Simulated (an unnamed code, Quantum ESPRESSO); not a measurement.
# Al(111), 3 layers, 2×2 cell, Na on a top site: simulated STM images, part 2 of 5

Wanted: constant-height and constant-current maps of Al(111), 3 layers, 2×2 cell, Na on a top site.

Quantum ESPRESSO 7.5; plane-wave DFT, PBE, GBRV ultrasoft pseudopotentials; geometry and cross-check by the unnamed code with PAW datasets.

So far. Step 2 (Relaxation with the unnamed code): The relaxation lowers the energy by 3 meV an atom. Held were the atoms numbered 1, 2, 3 and 4; the forces quoted are those on the free ones.

## 3. Ground state

The faces differ, yet the run goes without a dipole correction: the window maps sit close to the surface, but its vacuum levels are no clean work functions.

Level of this step: plane-wave DFT, PBE, GBRV ultrasoft pseudopotentials (Quantum ESPRESSO 7.5).

Input file scf.in:

```
&control
  prefix = 'scf'
  outdir = './out'
  pseudo_dir = './pseudo'
  calculation = 'scf'
  tprnfor = .true.
/
&system
  ibrav = 0
  nat = 13
  ntyp = 2
  ecutwfc = 40
  ecutrho = 200
  occupations = 'smearing'
  smearing = 'gaussian'
  degauss = 0.01
/
&electrons
  conv_thr = 1e-07
  mixing_beta = 0.4
  electron_maxstep = 120
  mixing_mode = 'local-TF'
/
ATOMIC_SPECIES
  Al  26.9815  al_pbe_v1.uspp.F.UPF
  Na  22.9898  na_pbe_v1.5.uspp.F.UPF
CELL_PARAMETERS angstrom
  5.72756492758477 0.00000000000000 0.00000000000000
  2.86378246379238 4.96021672911319 0.00000000000000
  0.00000000000000 0.00000000000000 21.67653718040000
ATOMIC_POSITIONS crystal
  Al  0.166666666667 0.166666666667 0.345996223400
  Al  0.166666666667 0.666666666667 0.345996223400
  Al  0.666666666667 0.166666666667 0.345996223400
  Al  0.666666666667 0.666666666667 0.345996223400
  Al  0.333333333333 0.333333333333 0.453926985895
  Al  0.336969879357 0.831515060322 0.452557476585
  Al  0.831515060322 0.336969879357 0.452557476585
  Al  0.831515060322 0.831515060322 0.452557476585
  Al  0.000000000000 -0.000000000000 0.553428273843
  Al  -0.000636314417 0.500318157208 0.561732295714
  Al  0.500318157208 -0.000636314417 0.561732295714
  Al  0.500318157208 0.500318157208 0.561732295714
  Na  0.000000000000 -0.000000000000 0.685564779869
K_POINTS automatic
  6 6 1 0 0 0
```

Started as:

```
> OMP_NUM_THREADS=1 mpirun -n 4 pw.x -nk 2 -in scf.in > scf.out
```

What it wrote:

```text
Program PWSCF v.7.5 starts
[citation notice left out]

     Parallel version (MPI & OpenMP), running on       4 processor cores
     Number of MPI processes:                 4
     Threads/MPI process:                     1

     MPI processes distributed on     1 nodes
[...]
Current dimensions of program PWSCF are:
     Max number of different atomic species (ntypx) = 10
     Max number of k-points (npk) =  40000
     Max angular momentum in pseudopotentials (lmaxx) =  4
     Message from routine setup:
     using ibrav=0 with symmetry is DISCOURAGED, use correct ibrav instead

     K-points division:     npool     =       2
     R & G space division:  proc/nbgrp/npool/nimage =       2
     Subspace diagonalization in iterative solution of the eigenvalue problem:
     a serial algorithm will be used

     Parallelization info
     --------------------
     sticks:   dense  smooth     PW     G-vecs:    dense   smooth      PW
     Min         813     642    183                99359    71012   10713
     Max         814     643    184                99360    71029   10716
     Sum        1627    1285    367               198719   142041   21429

     Using Slab Decomposition

     bravais-lattice index     =            0
     lattice parameter (alat)  =      10.8235  a.u.
     unit-cell volume          =    4155.8243 (a.u.)^3
     number of atoms/cell      =           13
     number of atomic types    =            2
     number of electrons       =        45.00
     number of Kohn-Sham states=           28
     kinetic-energy cutoff     =      40.0000  Ry
     charge density cutoff     =     200.0000  Ry
     scf convergence threshold =      1.0E-07
     mixing beta               =       0.4000
     number of iterations used =            8  local-TF  mixing
     Exchange-correlation=  SLA  PW   PBX  PBC
                           (   1   4   3   4   0   0   0)

     celldm(1)=  10.823529  celldm(2)=   0.000000  celldm(3)=   0.000000
     celldm(4)=   0.000000  celldm(5)=   0.000000  celldm(6)=   0.000000

     crystal axes: (cart. coord. in units of alat)
               a(1) = (   1.000000   0.000000   0.000000 )
               a(2) = (   0.500000   0.866025   0.000000 )
               a(3) = (   0.000000   0.000000   3.784599 )

     reciprocal axes: (cart. coord. in units 2 pi/alat)
               b(1) = (  1.000000 -0.577350  0.000000 )
               b(2) = (  0.000000  1.154701  0.000000 )
               b(3) = (  0.000000  0.000000  0.264229 )

     PseudoPot. # 1 for Al read from file:
     ./pseudo/al_pbe_v1.uspp.F.UPF
     Pseudo is Ultrasoft + core correction, Zval =  3.0
     Generated by new atomic code, or converted to UPF format
     Using radial grid of  893 points,  3 beta functions with:
                l(1) =   0
                l(2) =   1
                l(3) =   2
     Q(r) pseudized with  8 coefficients,  rinner =    0.900   0.900   0.900
                                                       0.900   0.900

     PseudoPot. # 2 for Na read from file:
     ./pseudo/na_pbe_v1.5.uspp.F.UPF
     Pseudo is Ultrasoft, Zval =  9.0
     Generated by new atomic code, or converted to UPF format
     Using radial grid of  819 points,  5 beta functions with:
                l(1) =   0
                l(2) =   0
                l(3) =   1
                l(4) =   1
                l(5) =   2
     Q(r) pseudized with  8 coefficients,  rinner =    1.250   1.250   1.250
                                                       1.250   1.250

     atomic species   valence    mass     pseudopotential
     Al                3.00    26.98150     Al( 1.00)
     Na                9.00    22.98980     Na( 1.00)

      6 Sym. Ops. (no inversion) found

   Cartesian axes

     site n.     atom                  positions (alat units)
         1        Al     tau(   1) = (   0.2500000   0.1443376   1.3094570  )
         2        Al     tau(   2) = (   0.5000000   0.5773503   1.3094570  )
         3        Al     tau(   3) = (   0.7500000   0.1443376   1.3094570  )
         4        Al     tau(   4) = (   1.0000000   0.5773503   1.3094570  )
         5        Al     tau(   5) = (   0.5000000   0.2886751   1.7179317  )
         6        Al     tau(   6) = (   0.7527274   0.7201132   1.7127486  )
         7        Al     tau(   7) = (   1.0000000   0.2918245   1.7127486  )
         8        Al     tau(   8) = (   1.2472726   0.7201132   1.7127486  )
         9        Al     tau(   9) = (   0.0000000   0.0000000   2.0945042  )
        10        Al     tau(  10) = (   0.2495228   0.4332882   2.1259316  )
        11        Al     tau(  11) = (   0.5000000  -0.0005511   2.1259316  )
        12        Al     tau(  12) = (   0.7504772   0.4332882   2.1259316  )
        13        Na     tau(  13) = (   0.0000000   0.0000000   2.5945879  )

     number of k points=     7  Gaussian smearing, width (Ry)=  0.0100
                       cart. coord. in units 2pi/alat
        k(    1) = (   0.0000000   0.0000000   0.0000000), wk =   0.0555556
        k(    2) = (   0.0000000   0.1924501   0.0000000), wk =   0.3333333
        k(    3) = (   0.0000000   0.3849002   0.0000000), wk =   0.3333333
        k(    4) = (   0.0000000  -0.5773503   0.0000000), wk =   0.1666667
        k(    5) = (   0.1666667   0.2886751   0.0000000), wk =   0.3333333
        k(    6) = (   0.1666667  -0.6735753   0.0000000), wk =   0.6666667
        k(    7) = (   0.3333333  -0.5773503   0.0000000), wk =   0.1111111

     Dense  grid:   198719 G-vectors     FFT dimensions: (  50,  50, 192)

     Smooth grid:   142041 G-vectors     FFT dimensions: (  45,  45, 180)

     Initial potential from superposition of free atoms

     starting charge      44.9641, renormalised to      45.0000

     negative rho (up, down):  5.613E-04 0.000E+00
     Starting wfcs are   53 randomized atomic wfcs

     Self-consistent Calculation

     iteration #  1     ecut=    40.00 Ry     beta= 0.40
     Davidson diagonalization with overlap
     ethr =  1.00E-02,  avg # of iterations =  3.0

     negative rho (up, down):  1.937E-06 0.000E+00

     total energy              =    -175.79880138 Ry
     estimated scf accuracy    <       1.23026551 Ry

     iteration #  2     ecut=    40.00 Ry     beta= 0.40
[...]
negative rho (up, down):  3.967E-02 0.000E+00

[...]
estimated scf accuracy    <       0.08828312 Ry

     iteration #  8     ecut=    40.00 Ry     beta= 0.40
[...]
negative rho (up, down):  2.478E-03 0.000E+00

[...]
total energy              =    -175.62846197 Ry
     estimated scf accuracy    <       0.02070505 Ry

     iteration #  9     ecut=    40.00 Ry     beta= 0.40
[...]
negative rho (up, down):  1.463E-04 0.000E+00

[...]
total energy              =    -175.62239921 Ry
     estimated scf accuracy    <       0.01939968 Ry

     iteration # 10     ecut=    40.00 Ry     beta= 0.40
[...]
negative rho (up, down):  3.253E-03 0.000E+00

[...]
total energy              =    -175.63111938 Ry
     estimated scf accuracy    <       0.01086014 Ry

     iteration # 11     ecut=    40.00 Ry     beta= 0.40
[...]
negative rho (up, down):  3.875E-03 0.000E+00

[...]
total energy              =    -175.63454568 Ry
     estimated scf accuracy    <       0.12739738 Ry

     iteration # 12     ecut=    40.00 Ry     beta= 0.40
[...]
negative rho (up, down):  2.730E-03 0.000E+00

[...]
total energy              =    -175.62654653 Ry
     estimated scf accuracy    <       0.11320306 Ry

     iteration # 13     ecut=    40.00 Ry     beta= 0.40
[...]
negative rho (up, down):  1.842E-03 0.000E+00

[...]
total energy              =    -175.62556953 Ry
     estimated scf accuracy    <       0.02145387 Ry

     iteration # 14     ecut=    40.00 Ry     beta= 0.40
[...]
negative rho (up, down):  5.913E-04 0.000E+00

[...]
total energy              =    -175.62691770 Ry
     estimated scf accuracy    <       0.00096512 Ry

     iteration # 15     ecut=    40.00 Ry     beta= 0.40
[...]
c_bands:  1 eigenvalues not converged
[...]
negative rho (up, down):  1.565E-03 0.000E+00

[...]
total energy              =    -175.62603181 Ry
     estimated scf accuracy    <       0.01275742 Ry

     iteration # 16     ecut=    40.00 Ry     beta= 0.40
[...]
negative rho (up, down):  6.495E-04 0.000E+00

[...]
total energy              =    -175.62695956 Ry
     estimated scf accuracy    <       0.00003712 Ry

     iteration # 17     ecut=    40.00 Ry     beta= 0.40
[...]
negative rho (up, down):  4.633E-04 0.000E+00

[...]
total energy              =    -175.62696812 Ry
     estimated scf accuracy    <       0.00003116 Ry

     iteration # 18     ecut=    40.00 Ry     beta= 0.40
[...]
negative rho (up, down):  3.476E-04 0.000E+00

[...]
total energy              =    -175.62697441 Ry
     estimated scf accuracy    <       0.00010534 Ry

     iteration # 19     ecut=    40.00 Ry     beta= 0.40
[...]
negative rho (up, down):  2.461E-04 0.000E+00

[...]
total energy              =    -175.62697451 Ry
     estimated scf accuracy    <       0.00001817 Ry

     iteration # 20     ecut=    40.00 Ry     beta= 0.40
[...]
negative rho (up, down):  2.551E-04 0.000E+00

[...]
total energy              =    -175.62697603 Ry
     estimated scf accuracy    <       0.00000064 Ry

     iteration # 21     ecut=    40.00 Ry     beta= 0.40
[...]
negative rho (up, down):  2.759E-04 0.000E+00

[...]
End of self-consistent calculation

          k = 0.0000 0.0000 0.0000 ( 17687 PWs)   bands (ev):

   -53.0646 -24.9872 -24.9752 -24.9752  -9.7669  -8.0828  -5.4643  -3.9718
    -3.8755  -3.8755  -3.8651  -3.8651  -3.8387  -2.5198  -2.5198  -2.5107
    -2.4694  -1.9928  -1.9463  -1.9463   0.1984   0.2905   0.3039   0.3039
     0.5181   0.5382   0.5382   1.6002

          k = 0.0000 0.1925 0.0000 ( 17737 PWs)   bands (ev):

   -53.0646 -24.9872 -24.9752 -24.9752  -9.6002  -7.9173  -5.6521  -5.2996
    -4.6928  -4.6704  -4.0064  -3.0695  -3.0637  -2.7937  -2.7655  -2.3394
    -1.9509  -1.2822  -1.1552  -1.1360  -0.3293  -0.3051  -0.0806   0.4278
     1.4239   1.4772   1.4786   1.7571

          k = 0.0000 0.3849 0.0000 ( 17783 PWs)   bands (ev):

   -53.0646 -24.9872 -24.9753 -24.9752  -9.1012  -7.4231  -7.1183  -5.4595
    -5.1720  -5.1539  -4.8069  -3.5293  -3.5257  -2.8737  -1.8697  -1.5000
    -1.4678  -0.8322  -0.8004  -0.0288   0.3705   0.3748   0.6527   0.9116
     1.8184   1.8621   2.1761   2.2143

          k = 0.0000-0.5774 0.0000 ( 17748 PWs)   bands (ev):

   -53.0646 -24.9872 -24.9753 -24.9752  -8.2938  -8.2514  -6.6139  -6.5848
    -5.3353  -5.3155  -4.0065  -3.9812  -3.6861  -3.6814  -1.2479  -1.1752
    -1.0865  -1.0356   0.2803   0.3301   0.5432   0.5519   1.5276   1.6428
     1.6840   1.8521   1.9520   1.9541

          k = 0.1667 0.2887 0.0000 ( 17737 PWs)   bands (ev):

   -53.0646 -24.9872 -24.9753 -24.9752  -9.2674  -7.5871  -6.3229  -6.2800
    -4.9717  -4.6608  -4.6335  -3.4253  -3.3785  -2.1392  -2.0944  -2.0415
    -2.0030  -1.4838  -0.5150  -0.4847   0.6802   0.7514   0.8074   0.8528
     0.9013   1.1782   1.1919   2.0620

          k = 0.1667-0.6736 0.0000 ( 17767 PWs)   bands (ev):

   -53.0646 -24.9872 -24.9753 -24.9752  -8.6039  -7.6131  -6.9283  -6.6266
    -5.9442  -4.9697  -4.3178  -3.7182  -3.3488  -2.3981  -2.1233  -1.8340
    -1.3872  -0.4522  -0.2445  -0.0423   0.4313   0.6798   1.1128   1.3715
     1.8258   1.8630   2.4402   2.5914

[...]
the Fermi energy is     0.7512 ev

!    total energy              =    -175.62697642 Ry
     estimated scf accuracy    <       0.00000010 Ry
     smearing contrib. (-TS)   =      -0.00563456 Ry
     internal energy E=F+TS    =    -175.62134186 Ry

     The total energy is F=E-TS. E is the sum of the following terms:
     one-electron contribution =    -631.63744925 Ry
     hartree contribution      =     324.29090058 Ry
     xc contribution           =     -65.23040256 Ry
     ewald contribution        =     196.95560937 Ry

     convergence has been achieved in  21 iterations

     negative rho (up, down):  2.759E-04 0.000E+00

     Forces acting on atoms (cartesian axes, Ry/au):

     atom    1 type  1   force =     0.00121442    0.00070115    0.00105372
     atom    2 type  1   force =     0.00000000   -0.00140230    0.00105372
     atom    3 type  1   force =    -0.00121442    0.00070115    0.00105372
     atom    4 type  1   force =     0.00000000    0.00000000   -0.00311535
     atom    5 type  1   force =     0.00000000    0.00000000    0.00001597
     atom    6 type  1   force =    -0.00003920    0.00002263    0.00006522
     atom    7 type  1   force =     0.00000000   -0.00004526    0.00006522
     atom    8 type  1   force =     0.00003920    0.00002263    0.00006522
     atom    9 type  1   force =     0.00000000    0.00000000    0.00014126
     atom   10 type  1   force =     0.00004737   -0.00002735    0.00011093
     atom   11 type  1   force =     0.00000000    0.00005469    0.00011093
     atom   12 type  1   force =    -0.00004737   -0.00002735    0.00011093
     atom   13 type  2   force =     0.00000000    0.00000000   -0.00073148

     Total force =     0.004422     Total SCF correction =     0.000454
     SCF correction compared to forces is large: reduce conv_thr to get better values

[...]
=------------------------------------------------------------------------------=
   JOB DONE.
=------------------------------------------------------------------------------=
```

Read from the output:

```
free energy             : -2389.5267 eV
energy at zero smearing : -2389.4884 eV
Fermi energy            : 0.7512 eV
```

## 4. Potential by pp.x

The electrostatic potential (plot_num = 11) is written and averaged over planes.

Input file pot.in:

```
&inputpp
  prefix = 'scf'
  outdir = './out'
  filplot = 'pot.dat'
  plot_num = 11
/
```

Started as:

```
> OMP_NUM_THREADS=1 mpirun -n 4 pp.x -in pot.in > pot.out
```

What it wrote:

```text
[banner, memory and clock lines left out]
Program POST-PROC v.7.5 starts

          URL

     ./out/scf.save/

     IMPORTANT: XC functional enforced from input :
     Exchange-correlation= PBE
                           (   1   4   3   4   0   0   0)
     Any further DFT definition will be discarded
     Please, verify this is what you really want

     negative rho (up, down):  2.759E-04 0.000E+00

     Calling punch_plot, plot_num =  11
     Writing data to file  pot.dat
     Message from routine chdens:
     namelist plot not found or invalid, exiting
```

This step gave:

| Quantity | Value |
| --- | --- |
| slope of the potential above | 0.1640 eV/Å |
| upper vacuum line continued to the top atoms, over the Fermi level | 1.967 eV |
| slope of the potential below | 0.1604 eV/Å |
| lower vacuum line continued to the bottom atoms, over the Fermi level | 4.284 eV |

The potential energy, planar mean oscillates, so the rows of the table below give means over windows of 1 Å about each position, cut where the curve ends. Its maxima inside the range that stand out by 2 % of the span (Å: eV): 4.7: 3.79, 8.7: -0.513, 11.0: -0.551, 14.9: 11.8. Its minima: 7.5: -14.0, 9.8: -14.2, 12.1: -13.8, 15.7: 1.16.

Electrostatic potential energy of an electron; zero at the Fermi level. The potential energy, planar mean by z; means over each step:

| z (Å) | potential energy, planar mean (eV) |
| --- | --- |
| 0 | 3.12 |
| 1 | 3.24 |
| 2 | 3.40 |
| 3 | 3.56 |
| 4 | 3.71 |
| 5 | 3.75 |
| 6 | 2.44 |
| 7 | -7.49 |
| 8 | -7.71 |
| 9 | -3.79 |
| 10 | -11.1 |
| 11 | -2.02 |
| 12 | -11.2 |
| 13 | -2.47 |
| 14 | 3.12 |
| 15 | 8.79 |
| 16 | 1.58 |
| 17 | 2.16 |
| 18 | 2.45 |
| 19 | 2.64 |
| 20 | 2.81 |
| 21 | 2.97 |

The vacuum slopes by 164 meV/Å, alike on both sides: the field of the images of an uncorrected polar slab, so these levels are no clean work functions.

[end of part 2 of 5]

[Logs are printed without paths, hosts, clocks, repeated set-up lines and the standing remarks that a program may print on its own settings, such as how far it seeks lower states.]

[Hosts, paths, dates, database ids (printed as entryN), source tags and the programs' standing remarks are cut or masked in the printed files.]

[Maps of the electrostatic potential energy from the unnamed code leave out the sawtooth potential of an applied field or a dipole correction, so their vacuum need not be flat; planar profiles and work functions include it.]
